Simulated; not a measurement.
**Simulated STM of Cr monolayer on Mo(100), started ferromagnetic**

Aim: Tersoff-Hamann images and vacuum spectra of Cr monolayer on Mo(100), started ferromagnetic.

Method: plane-wave DFT, PBE, built-in PAW, in the first sound run; inputs show where later runs differ.

### Step 1. Set-up

The cell holds 12 atoms: 10 Mo and 2 Cr. Cell: a = 4.455 Å, b = 4.455 Å, c = 24.783 Å, α = 90.0°, β = 90.0°, γ = 90.0°. Vacuum lies along c.

### Step 2. Relaxing the slab

The structure is relaxed first, because levels and dipoles at a surface follow the positions of the outer atoms.

The input, input.yaml:

```yaml
crystal:
  lattice:
    - [4.4547727215, 0.0, 0.0]
    - [0.0, 4.4547727215, 0.0]
    - [0.0, 0.0, 24.7829545455]
  atoms:
    - { symbol: Mo, position: [0.0, 0.5, 0.3429776698] }
    - { symbol: Mo, position: [0.5, 0.0, 0.3429776698] }
    - { symbol: Mo, position: [0.0, 0.0, 0.4065294145] }
    - { symbol: Mo, position: [0.5, 0.5, 0.4065294145] }
    - { symbol: Mo, position: [0.0, 0.5, 0.4700811592] }
    - { symbol: Mo, position: [0.5, 0.0, 0.4700811592] }
    - { symbol: Mo, position: [0.0, 0.0, 0.5336329038] }
    - { symbol: Mo, position: [0.5, 0.5, 0.5336329038] }
    - { symbol: Mo, position: [0.0, 0.5, 0.5971846485] }
    - { symbol: Mo, position: [0.5, 0.0, 0.5971846485] }
    - { symbol: Cr, position: [0.0, 0.0, 0.6570223302], spin: 3.0 }
    - { symbol: Cr, position: [0.5, 0.5, 0.6570223302], spin: 3.0 }
magnetization:
  spin_polarized: true
kpoints:
  mp_grid: { grid: [6, 6, 1] }
hamiltonian:
  xc: pbe
scf:
  occupations: { method: fermi_dirac, width: 0.1 }
  convergence: { dr2_threshold: 1.0e-08 }
efield:
  axis: 3
  dipole_correction: true
  ramp_position: 0.97
  ramp_width: 0.06
relax:
  f_tol: 0.015
  max_steps: 90
  constraints: [{ sites: [0, 1, 2, 3] }]
output:
  write_potential: true
  write_density: true
  volumetric_format: npy
```

Command:

```sh
dft run input.yaml --threads 4 --pin off --max-ram 12288MiB --backend cpu --events-out ev --progress --plain --runs-dir out
```

Numbers of over 12 decimals in the logs are rounded to 6 here.

The log of the run:

```text
Engine: dft, x86_64-unknown-linux-gnu
Pseudopotentials: kind: paw
Pseudopotential: Mo, paw, valence charge 14, recommended cutoff 420 eV (normal), Mo.paw
Pseudopotential: Cr, paw, valence charge 14, recommended cutoff 420 eV (normal), Cr.paw
Functional definition: PBE
  parameter kappa = 0.804
  parameter beta = 0.066725
  exchange = pbe_x(kappa = kappa, mu = beta*pi^2/3)
  correlation = pbe_c(beta = beta)
Crystal: 12 atoms, lattice volume = 491.818 Å³
Basis set: ecut = 420 eV, 9675 PW (Γ), exchange–correlation on 60×60×360 points (8 copies of the dense FFT grid, shifted against one another)
Bands: 105, of which v1, the nominal top of the filled ones, is band 84 counted from 1 (83 counted from 0)
Symmetry: 16 space group operations
k-points: 10 of 36
Non-local potential: Mo, projectors of the file, l = 0: 3, l = 1: 2, l = 2: 2, l = 3: 1
Non-local potential: Cr, projectors of the file, l = 0: 3, l = 1: 2, l = 2: 3, l = 3: 1
PAW form: soft (Blöchl's): semilocal exchange-correlation on the pseudo side does not see the compensation charge
PAW one-centre angular grid: Mo, 590 points (default); XC on 64 Gauss nodes
PAW one-centre angular grid: Cr, 590 points (default); XC on 64 Gauss nodes
Initial density: superposition of atomic densities (neutral atoms: chi_scale 0, normalization atom)
Starting moments: Σ|m| = 6 μB on 2 of 12 sites
Initial wavefunctions: pseudopotential atomic-orbital guess
Functional: x = pbe(κ = 0.804, μ = 0.219515), c = pbe(β = 0.066725)
SCF iter   1: F=—  HF=-56316.934572 eV  |F-HF|=—  |Δ(HF+E_count)|=         —  Δρ=4.30e-2 (↑4.30e-2 ↓3.61e-2)  dr2=1.14e2  dr2_m=2.34e-1  M=4.337 μB ∫|m|=6.460 μB  β_m=1.00  ethr=3.10e-3  p=-0.000 e·Å  D=-2.48e-7 V/Å  ΔV_dip=0.00 eV  dr2_dipole=7.58e0  V_vac-E_F(+/−)=6.12/6.12 eV  ⟨swp⟩=9.3  Hψ=10309  notcnv=0
Mixer restart at iter 1: flushing history
efield: sawtooth ramp at fractional position 0.9700 (set: `efield.ramp_position`, or a place that a band, a saddle search or an elastic batch's reference lends), width 0.0600; the density the first Hamiltonian is built on has a dipole p = -0.000 e·Å; the dipole correction subtracts the counter field D = -2.48e-7 V/Å, which shifts the + side's vacuum level by +0.00 eV against the − side's; the planar-averaged density in the ramp window peaks in size at 3.3e-6 e/Å³
preconditioner: auto → LDOS  [metal: Δε(μ)=0.012 eV  Ē_g=4.400 eV  σ=0.100 eV  W_gap=0.03  n_scr=112 (ndim 8)  ℏωp=14.2 eV  f_vac=0.540  D(μ)=13.91/eV (n_scr^D=104)]
spin=Collinear: LDOS preconditioning applied to the charge; magnetization (m = ρ↑ − ρ↓) channel mixes plain (no charge-response kernel on spin).
SCF iter   2: F=—  HF=-56310.228920 eV  |F-HF|=—  |Δ(HF+E_count)|=    6.71e0  Δρ=2.39e-2 (↑2.08e-2 ↓2.39e-2)  dr2=3.84e1  dr2_m=9.94e-2  M=4.038 μB ∫|m|=7.191 μB  β_m=0.46  ethr=3.10e-3  p=-0.070 e·Å  D=-2.58e-2 V/Å  ΔV_dip=0.64 eV  dr2_dipole=1.00e0  V_vac-E_F(+/−)=5.78/5.14 eV  ⟨swp⟩=3.1  Hψ=4474  notcnv=0
density mixer auto → msr1: a metal under ldos (density of states about μ 2.01 of a free-electron gas's, 112 screened modes)
SCF iter   3: F=—  HF=-56307.405150 eV  |F-HF|=—  |Δ(HF+E_count)|=    2.82e0  Δρ=1.03e-2 (↑8.12e-3 ↓1.03e-2)  dr2=1.86e0  dr2_m=2.27e-1  M=4.042 μB ∫|m|=7.969 μB  β_m=0.62  ethr=3.10e-3  p=-0.108 e·Å  D=-3.96e-2 V/Å  ΔV_dip=0.98 eV  dr2_dipole=7.69e-1  V_vac-E_F(+/−)=4.88/3.89 eV  ⟨swp⟩=5.0  Hψ=6301  notcnv=0
SCF iter   4: F=—  HF=-56307.570784 eV  |F-HF|=—  |Δ(HF+E_count)|=   1.66e-1  Δρ=5.84e-3 (↑5.84e-3 ↓3.18e-3)  dr2=1.83e-1  dr2_m=7.24e-2  M=4.385 μB ∫|m|=8.152 μB  β_m=0.62  ethr=1.11e-3  p=-0.029 e·Å  D=-1.08e-2 V/Å  ΔV_dip=0.27 eV  dr2_dipole=6.67e-4  V_vac-E_F(+/−)=4.26/3.99 eV  ⟨swp⟩=3.6  Hψ=3098  notcnv=0
SCF iter   5: F=—  HF=-56307.625407 eV  |F-HF|=—  |Δ(HF+E_count)|=         —  Δρ=5.23e-3 (↑5.23e-3 ↓2.74e-3)  dr2=1.70e-1  dr2_m=6.90e-2  M=4.749 μB ∫|m|=8.488 μB  β_m=0.62  ethr=1.09e-4  p=-0.002 e·Å  D=-6.29e-4 V/Å  ΔV_dip=0.02 eV  dr2_dipole=7.34e-2  V_vac-E_F(+/−)=4.01/3.99 eV  ⟨swp⟩=2.4  Hψ=3088  notcnv=0
SCF iter   6: F=—  HF=-56307.619394 eV  |F-HF|=—  |Δ(HF+E_count)|=   6.01e-3  Δρ=2.52e-3 (↑2.52e-3 ↓1.02e-3)  dr2=4.79e-2  dr2_m=1.27e-2  M=4.751 μB ∫|m|=8.513 μB  β_m=0.80  ethr=1.01e-4  p=0.002 e·Å  D=5.85e-4 V/Å  ΔV_dip=-0.01 eV  dr2_dipole=1.90e-2  V_vac-E_F(+/−)=3.98/3.99 eV  ⟨swp⟩=1.6  Hψ=2305  notcnv=0
SCF iter   7: F=—  HF=-56307.618284 eV  |F-HF|=—  |Δ(HF+E_count)|=   1.11e-3  Δρ=4.31e-4 (↑4.31e-4 ↓2.94e-4)  dr2=5.25e-3  dr2_m=2.30e-4  M=4.739 μB ∫|m|=8.539 μB  β_m=0.72  ethr=2.85e-5  p=0.002 e·Å  D=9.11e-4 V/Å  ΔV_dip=-0.02 eV  dr2_dipole=1.70e-3  V_vac-E_F(+/−)=3.95/3.97 eV  ⟨swp⟩=2.2  Hψ=2989  notcnv=0
SCF iter   8: F=—  HF=-56307.618103 eV  |F-HF|=—  |Δ(HF+E_count)|=   1.81e-4  Δρ=1.33e-4 (↑1.33e-4 ↓9.74e-5)  dr2=7.03e-4  dr2_m=3.39e-5  M=4.730 μB ∫|m|=8.555 μB  β_m=0.86  ethr=3.12e-6  p=0.002 e·Å  D=8.82e-4 V/Å  ΔV_dip=-0.02 eV  dr2_dipole=1.82e-4  V_vac-E_F(+/−)=3.94/3.96 eV  ⟨swp⟩=2.6  Hψ=2965  notcnv=0
SCF iter   9: F=—  HF=-56307.618213 eV  |F-HF|=—  |Δ(HF+E_count)|=   1.10e-4  Δρ=9.87e-5 (↑9.87e-5 ↓4.47e-5)  dr2=1.46e-4  dr2_m=1.46e-5  M=4.727 μB ∫|m|=8.575 μB  β_m=0.77  ethr=4.19e-7  p=0.002 e·Å  D=7.27e-4 V/Å  ΔV_dip=-0.02 eV  dr2_dipole=2.88e-5  V_vac-E_F(+/−)=3.93/3.95 eV  ⟨swp⟩=3.0  Hψ=3301  notcnv=0
SCF iter  10: F=—  HF=-56307.618206 eV  |F-HF|=—  |Δ(HF+E_count)|=   7.04e-6  Δρ=2.28e-5 (↑2.28e-5 ↓1.35e-5)  dr2=5.42e-6  dr2_m=1.01e-6  M=4.725 μB ∫|m|=8.576 μB  β_m=0.80  ethr=8.71e-8  p=0.002 e·Å  D=7.78e-4 V/Å  ΔV_dip=-0.02 eV  dr2_dipole=1.75e-6  V_vac-E_F(+/−)=3.93/3.95 eV  ⟨swp⟩=2.1  Hψ=2979  notcnv=0
SCF iter  11: F=—  HF=-56307.618207 eV  |F-HF|=—  |Δ(HF+E_count)|=   1.15e-6  Δρ=8.47e-6 (↑7.91e-6 ↓8.47e-6)  dr2=4.60e-7  dr2_m=2.44e-7  M=4.724 μB ∫|m|=8.578 μB  β_m=0.86  ethr=3.23e-9  p=0.002 e·Å  D=7.35e-4 V/Å  ΔV_dip=-0.02 eV  dr2_dipole=1.03e-7  V_vac-E_F(+/−)=3.93/3.94 eV  ⟨swp⟩=3.3  Hψ=4169  notcnv=0
SCF iter  12: F=—  HF=-56307.618208 eV  |F-HF|=—  |Δ(HF+E_count)|=   4.78e-7  Δρ=4.95e-6 (↑4.95e-6 ↓4.34e-6)  dr2=7.03e-8  dr2_m=8.83e-8  M=4.723 μB ∫|m|=8.579 μB  β_m=0.93  ethr=2.74e-10  p=0.002 e·Å  D=7.19e-4 V/Å  ΔV_dip=-0.02 eV  dr2_dipole=4.27e-9  V_vac-E_F(+/−)=3.93/3.94 eV  ⟨swp⟩=2.9  Hψ=3923  notcnv=0
SCF iter  13: F=—  HF=-56307.618208 eV  |F-HF|=—  |Δ(HF+E_count)|=   1.31e-7  Δρ=2.87e-6 (↑2.87e-6 ↓2.38e-6)  dr2=7.29e-8  dr2_m=2.49e-8  M=4.722 μB ∫|m|=8.580 μB  β_m=0.96  ethr=4.18e-11  p=0.002 e·Å  D=7.13e-4 V/Å  ΔV_dip=-0.02 eV  dr2_dipole=1.92e-9  V_vac-E_F(+/−)=3.93/3.94 eV  ⟨swp⟩=3.4  Hψ=4756  notcnv=0
[...]
preconditioner: auto → LDOS  [metal: Δε(μ)=0.011 eV  Ē_g=3.819 eV  σ=0.100 eV  W_gap=0.03  n_scr=58 (ndim 8)  ℏωp=14.2 eV  f_vac=0.550  D(μ)=10.87/eV (n_scr^D=62)]
spin=Collinear: LDOS preconditioning applied to the charge; magnetization (m = ρ↑ − ρ↓) channel mixes plain (no charge-response kernel on spin).
SCF iter   2: F=—  HF=-56307.714907 eV  |F-HF|=—  |Δ(HF+E_count)|=   2.68e-4  Δρ=8.84e-5 (↑8.84e-5 ↓8.13e-5)  dr2=3.17e-4  dr2_m=1.30e-6  M=4.075 μB ∫|m|=7.825 μB  β_m=0.36  ethr=5.82e-7  p=0.000 e·Å  D=7.63e-5 V/Å  ΔV_dip=-0.00 eV  dr2_dipole=2.92e-6  V_vac-E_F(+/−)=3.93/3.93 eV  ⟨swp⟩=1.8  Hψ=2603  notcnv=0
density mixer auto → msr1: a metal under ldos (density of states about μ 2.01 of a free-electron gas's, 112 screened modes)
SCF iter   3: F=—  HF=-56307.714888 eV  |F-HF|=—  |Δ(HF+E_count)|=   1.98e-5  Δρ=5.44e-5 (↑4.92e-5 ↓5.44e-5)  dr2=6.64e-5  dr2_m=4.83e-6  M=4.074 μB ∫|m|=7.826 μB  β_m=0.59  ethr=1.89e-7  p=0.000 e·Å  D=7.52e-5 V/Å  ΔV_dip=-0.00 eV  dr2_dipole=5.72e-6  V_vac-E_F(+/−)=3.93/3.93 eV  ⟨swp⟩=2.0  Hψ=2620  notcnv=0
SCF iter   4: F=—  HF=-56307.714891 eV  |F-HF|=—  |Δ(HF+E_count)|=   3.38e-6  Δρ=1.05e-5 (↑1.05e-5 ↓9.75e-6)  dr2=1.50e-6  dr2_m=1.15e-7  M=4.072 μB ∫|m|=7.825 μB  β_m=0.59  ethr=3.95e-8  p=0.000 e·Å  D=6.74e-5 V/Å  ΔV_dip=-0.00 eV  dr2_dipole=4.10e-8  V_vac-E_F(+/−)=3.93/3.93 eV  ⟨swp⟩=2.0  Hψ=2738  notcnv=0
SCF iter   5: F=—  HF=-56307.714891 eV  |F-HF|=—  |Δ(HF+E_count)|=   2.30e-7  Δρ=5.91e-6 (↑5.91e-6 ↓3.92e-6)  dr2=2.94e-7  dr2_m=5.88e-8  M=4.072 μB ∫|m|=7.825 μB  β_m=0.64  ethr=8.95e-10  p=0.000 e·Å  D=7.79e-5 V/Å  ΔV_dip=-0.00 eV  dr2_dipole=2.17e-9  V_vac-E_F(+/−)=3.93/3.93 eV  ⟨swp⟩=3.1  Hψ=3933  notcnv=0
SCF iter   6: F=—  HF=-56307.714891 eV  |F-HF|=—  |Δ(HF+E_count)|=   1.62e-7  Δρ=1.80e-6 (↑1.57e-6 ↓1.80e-6)  dr2=3.80e-8  dr2_m=8.21e-9  M=4.072 μB ∫|m|=7.825 μB  β_m=0.71  ethr=1.75e-10  p=0.000 e·Å  D=8.68e-5 V/Å  ΔV_dip=-0.00 eV  dr2_dipole=6.23e-9  V_vac-E_F(+/−)=3.93/3.93 eV  ⟨swp⟩=2.6  Hψ=3456  notcnv=0
SCF iter   7: F=—  HF=-56307.714891 eV  |F-HF|=—  |Δ(HF+E_count)|=   3.18e-8  Δρ=8.42e-7 (↑8.42e-7 ↓6.05e-7)  dr2=1.04e-8  dr2_m=1.02e-9  M=4.072 μB ∫|m|=7.825 μB  β_m=0.75  ethr=2.26e-11  p=0.000 e·Å  D=9.28e-5 V/Å  ΔV_dip=-0.00 eV  dr2_dipole=1.60e-10  V_vac-E_F(+/−)=3.93/3.93 eV  ⟨swp⟩=3.2  Hψ=4193  notcnv=0
SCF iter   8: F=-56307.714891 eV  HF=-56307.714891 eV  |F-HF|=2.09e-9  |Δ(HF+E_count)|=   5.20e-9  Δρ=3.83e-7 (↑2.20e-7 ↓3.83e-7)  dr2=3.89e-9  dr2_m=2.51e-10  M=4.072 μB ∫|m|=7.825 μB  ethr=5.95e-12  p=0.000 e·Å  D=9.66e-5 V/Å  ΔV_dip=-0.00 eV  dr2_dipole=4.79e-10  V_vac-E_F(+/−)=3.93/3.93 eV  ⟨swp⟩=6.7  Hψ=12702  notcnv=0
SCF 5 converged in 8 iterations: F = -56307.714891 eV  dr2 = 3.89e-9
relax step   5: F+E_penalty+E_count = -56307.71489143 eV  Δ(F+E_penalty+E_count) = -2.532e-4 eV  max|allowed force component| = 1.233e-3 eV/Å  Δτ_max = 0.0031 Å  (8 SCF iters, accepted)
NSCF: frozen V_eff on 10 k-points
the band table was solved once a step of the walk had ended and its energy, with any forces and stress, was formed, with the checks that follow a solve (9163 applications of the Hamiltonian). They found nothing against the state; the energy, forces and stress were not computed again (output.eigenvalues in the input reference)
WARN: The output density's exchange-correlation potential varies sharply where the density is thin. Do not read a vacuum level from v_tot or v_xc, or from such a field of the output density. On a cell that repeats whose density bears no net charge and no dipole along the vacuum's axis use v_es (v_loc + v_h of the components); under efield.dipole_correction with no amplitude use v_es + v_field, which holds any externa [...]
SCF converged after 8 iterations
Magnetization: 4.0719 μB (86.0359 up, 81.9641 down)
Absolute magnetization: 7.8277 μB (∫|ρ↑−ρ↓|, with the PAW one-centre terms)
Spin contamination: 1.3518 ħ² per cell (⟨S²⟩ above its minimum at these occupations)
Per-site moments (μB) at R_I (Å): [(-0.141855, 1.125292), (-0.141855, 1.125292), (0.053778, 1.124301), (0.053778, 1.124301), (-0.065591, 1.124301), (-0.065591, 1.124301), (0.121347, 1.125118), (0.121347, 1.125118), (-0.502008, 1.070825), (-0.502008, 1.070825), (2.443894, 1.070825), (2.443894, 1.070825)]
Free energy (F): -56307.714891 eV
Harris-Foulkes:  -56307.714891 eV  (|F-HF|=2.09e-9)
Internal energy: -56307.342892 eV  (E = F + TS)
E sigma→0 (E₀):  -56307.528892 eV
Entropy (-TS):   -0.371999 eV (-31.000 meV/atom)
Fermi energy:    5.188056 eV
Dipole field:    D = 0.000078 V/Å  (p = 0.000211 e·Å, saw-weighted, corrected)
Work function:   Φ+ = 3.9288 eV   Φ− = 3.9307 eV
Levels:          The Fermi level and band energies are counted from a zero that moves with the ramp; work functions are not
--- Per-component energies (eV) ---
  E_band       = -3414.302721
  E_kinetic    = 5079.078048
  E_local      = -219876.226740  (includes V_loc(G=0)·N_el)
  E_nonlocal   = 1598.060085
  E_hartree    = 107171.483243
  E_xc         = -2102.050872
  E_vxc        = -2629.710257  (∫ρ·V_xc dr)
  E_paw        = -34409.361461  (= ΣΔE_a)
  E_vpaw       = -1928.473735  (= ΣTr[D̂ρ^β])
  E_aug_tail   = 0.001168  (compensation charges beyond the density's cutoff)
  E_efield     = 0.000000  (sawtooth field / dipole correction)
  E_vefield    = -0.000175  (∫n·V_field dr)
  E_ewald      = 86231.673638
  E_smearing   = -0.371999  (= −TS)
  E_closure    = -0.000000  (closes the sum)
  Σ components = -56307.714891   (vs F -56307.714891, Δ=0.00e0)
--- Forces (eV/Å), atoms counted from 1 ---
  atom   1  Mo     0.00000000     0.00000000     1.42876719
  atom   2  Mo     0.00000000    -0.00000000     1.42876719
  atom   3  Mo     0.00000000     0.00000000    -1.42650444
  atom   4  Mo     0.00000000    -0.00000000    -1.42650444
  atom   5  Mo    -0.00000000     0.00000000    -0.00035552
  atom   6  Mo    -0.00000000     0.00000000    -0.00035552
  atom   7  Mo     0.00000000     0.00000000    -0.00123332
  atom   8  Mo     0.00000000    -0.00000000    -0.00123332
  atom   9  Mo    -0.00000000     0.00000000    -0.00089100
  atom  10  Mo    -0.00000000     0.00000000    -0.00089100
  atom  11  Cr     0.00000000     0.00000000     0.00022545
  atom  12  Cr     0.00000000     0.00000000     0.00022545
  max |Σ_I F_I| component: 1.67e-5 eV/Å
--- Band table (eV; the first three rows and the last of 20) ---
  k-point 0 ↑: bands = [... 80 lower, 4.4848, 4.7786, 4.7786, 4.9288, 5.1898, 5.3061, 5.3061, 5.3617, ... 17 higher]
  k-point 1 ↑: bands = [... 80 lower, 4.5822, 4.6223, 4.8035, 4.9223, 4.9475, 4.9788, 5.3148, 5.4327, ... 17 higher]
  k-point 2 ↑: bands = [... 80 lower, 4.2818, 4.2946, 4.5162, 4.6932, 4.7932, 5.0534, 5.3042, 5.4866, ... 17 higher]
  k-point 9 ↓: bands = [... 80 lower, 5.1202, 5.1202, 5.4903, 5.4903, 5.6754, 5.6754, 6.1171, 6.1171, ... 17 higher]
--- Relaxed structure (5 steps of the walk, 5 accepted, 0 SCFs on fresh bases) ---
  F+E_penalty+E_count = -56307.71489143 eV   max|allowed force component| = 1.233e-3 eV/Å
  atoms:
    - { symbol: Mo, position: [0.0, 0.5, 0.3429776698] }
    - { symbol: Mo, position: [0.5, 0.0, 0.3429776698] }
    - { symbol: Mo, position: [0.0, 0.0, 0.406529] }
    - { symbol: Mo, position: [0.5, 0.5, 0.406529] }
    - { symbol: Mo, position: [0, 0.5, 0.469913] }
    - { symbol: Mo, position: [0.5, 0, 0.469913] }
    - { symbol: Mo, position: [0, 0, 0.533436] }
    - { symbol: Mo, position: [0.5, 0.5, 0.533436] }
    - { symbol: Mo, position: [0, 0.5, 0.598291] }
    - { symbol: Mo, position: [0.5, 0, 0.598291] }
    - { symbol: Cr, position: [0, 0, 0.652090] }
    - { symbol: Cr, position: [0.5, 0.5, 0.652090] }
```

Run time: 2 min. Hardware: 4 threads of Intel Xeon 6975P-C (Granite Rapids), shared host; peak memory 1.7 GiB; 7.3 min of CPU time.

The steps of the relaxation:

| step | energy less that of the first step (eV) | largest force component (eV/Å) |
| --- | --- | --- |
| 1 | 0.0000 | 0.6242 |
| 2 | -0.0772 | 0.4764 |
| 3 | -0.0950 | 0.1411 |
| 4 | -0.0964 | 0.0557 |
| 5 | -0.0967 | 0.0012 |

The run keeps the 16 symmetry operations that it works with, so distortions that break them were not tested.

The atoms that moved most (Å):

| atom | dx | dy | dz | length |
| --- | --- | --- | --- | --- |
| Cr11 | 0.000 | 0.000 | -0.122 | 0.122 |
| Cr12 | 0.000 | 0.000 | -0.122 | 0.122 |
| Mo9 | 0.000 | 0.000 | 0.027 | 0.027 |
| Mo10 | 0.000 | 0.000 | 0.027 | 0.027 |

This step gave:

| Property | Result |
| --- | --- |
| energy at zero smearing | -56307.5289 eV |
| total moment | 4.072 μB |
| work function, upper face | 3.929 eV |
| dipole along the normal | 2.11e-4 e·Å |

Site moment by atom:

| atom | site moment (μB) |
| --- | --- |
| Mo1 | -0.14 |
| Mo2 | -0.14 |
| Mo3 | 0.05 |
| Mo4 | 0.05 |
| Mo5 | -0.07 |
| Mo6 | -0.07 |
| Mo7 | 0.12 |
| Mo8 | 0.12 |
| Mo9 | -0.50 |
| Mo10 | -0.50 |
| Cr11 | 2.44 |
| Cr12 | 2.44 |

The relaxation took 5 steps and lowered the energy by 0.097 eV; the largest force on the free atoms ends at 0.0012 eV/Å.

The work function of the upper face is 3.93 eV.

[end of part 1 of 4]

[Logs are printed without paths, hosts, clocks, repeated set-up lines and the standing remarks that a program may print on its own settings, such as how far it seeks lower states.]

[Hosts, paths, dates, database ids (printed as entryN), source tags and the programs' standing remarks are cut or masked in the printed files.]
